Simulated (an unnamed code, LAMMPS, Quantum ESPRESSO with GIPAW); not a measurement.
# From 31P NMR to local structure in P2Si6Ca3Na6O23

The model is a phosphosilicate glass of 40 atoms, P2Si6Ca3Na6O23, relaxed by DFT. Its 31P parameters were calculated by GIPAW (PBE, shifts against 85 % H3PO4).

Simulated spectrum: 31P MAS at 12.5 kHz, 9.4 T (162.2 MHz), lines broadened by 4 ppm; rigid lattice, with dipolar and J couplings left out.

δ (ppm), intensity and a bar:
```
      107       0.00 
       98       0.00 
       89       0.00 
       80       0.02 #
       71       0.00 
       61       0.00 
       52       0.00 
       46       0.11 ###
       43       0.02 #
       34       0.00 
       25       0.00 
       16       0.01 
        7       0.19 ######
        4       1.00 ##############################
       -2       0.03 #
      -12       0.01 
      -21       0.01 
      -30       0.73 ######################
      -31       0.86 ##########################
      -39       0.01 
      -48       0.00 
      -57       0.00 
      -66       0.00 
      -75       0.02 #
      -85       0.00 
      -94       0.00 
     -103       0.00 
     -108       0.07 ##
     -112       0.01 
     -121       0.00 
     -130       0.00 
     -139       0.00 
     -149       0.00 
     -158       0.00 
     -167       0.00 
     -176       0.00 
     -185       0.02 #
     -194       0.00 
     -203       0.00 
     -212       0.00
```

Well-separated maxima, weaker and overlapping ones left out (ppm: height): 46: 0.11, 4: 1.00, -31: 0.86, -108: 0.07. Spinning sidebands lie 77 ppm apart.

```
line  δ_iso (ppm)  span on the shift scale (ppm)
   1          3.4                           78.3
   2        -30.9                          141.1
```

Q: Sort the P atoms by their surroundings.

In the model: Q1: line 1; Q3: line 2. The classes stand apart in shift.

```
atom  surroundings    further  mean bond (Å)  bridge angle (°)  δ_iso (ppm)
  P1            Q1  next 1 Si          1.562               118          3.4
  P2            Q3  next 3 Si          1.552               144        -30.9
```

The mean 31P shift falls with the number of bridging anions, by 17 ppm per bridge from Q1 to Q3, the order on which Qn assignments rest, though with so few atoms angles weigh in as well. A cell this small, quenched at 50 K/ps, samples local units but gives no reliable shares of them. The response used a single k-point, (¼, ¼, ¼). In tests on three oxide cells of about 25 atoms that left errors of 1 to 3.5 ppm on Si and Al, under 1 ppm on B, Li and H and 5 to 12 ppm on O (r.m.s., against a shifted 2×2×2 mesh); other nuclei were not tested. Spans missed by up to 10 ppm on Si and Al and by tens of ppm on O, so none are given for anions. The reference line of 31P has a scatter of 0.93 ppm.

Wall times in the study that this comes from, which may hold more runs than are used here (PBE, Na6Ca3Si6P2O23, 40 atoms, k-mesh 1×1×1, cutoff 70 Ry), all on 4 MPI ranks of Arm Neoverse V1, shared host:

| program | run | wall time |
| --- | --- | --- |
| Quantum ESPRESSO's pw.x | SCF | 5.8 min |
| Quantum ESPRESSO's gipaw.x | NMR shieldings | 52 min |

Each time is that of one step. Some steps read the files of earlier runs, which need not all be listed here.

[Logs are printed without paths, hosts, clocks, repeated set-up lines and the standing remarks that a program may print on its own settings, such as how far it seeks lower states.]

[Hosts, paths, dates, database ids (printed as entryN), source tags and the programs' standing remarks are cut or masked in the printed files.]

[Where a shifted k mesh is named, it is that of the shielding runs; field gradients and relaxations by the unnamed code can have run on the unshifted mesh.]

[This study's Quantum ESPRESSO runs used a patched development version (8.0dev).]
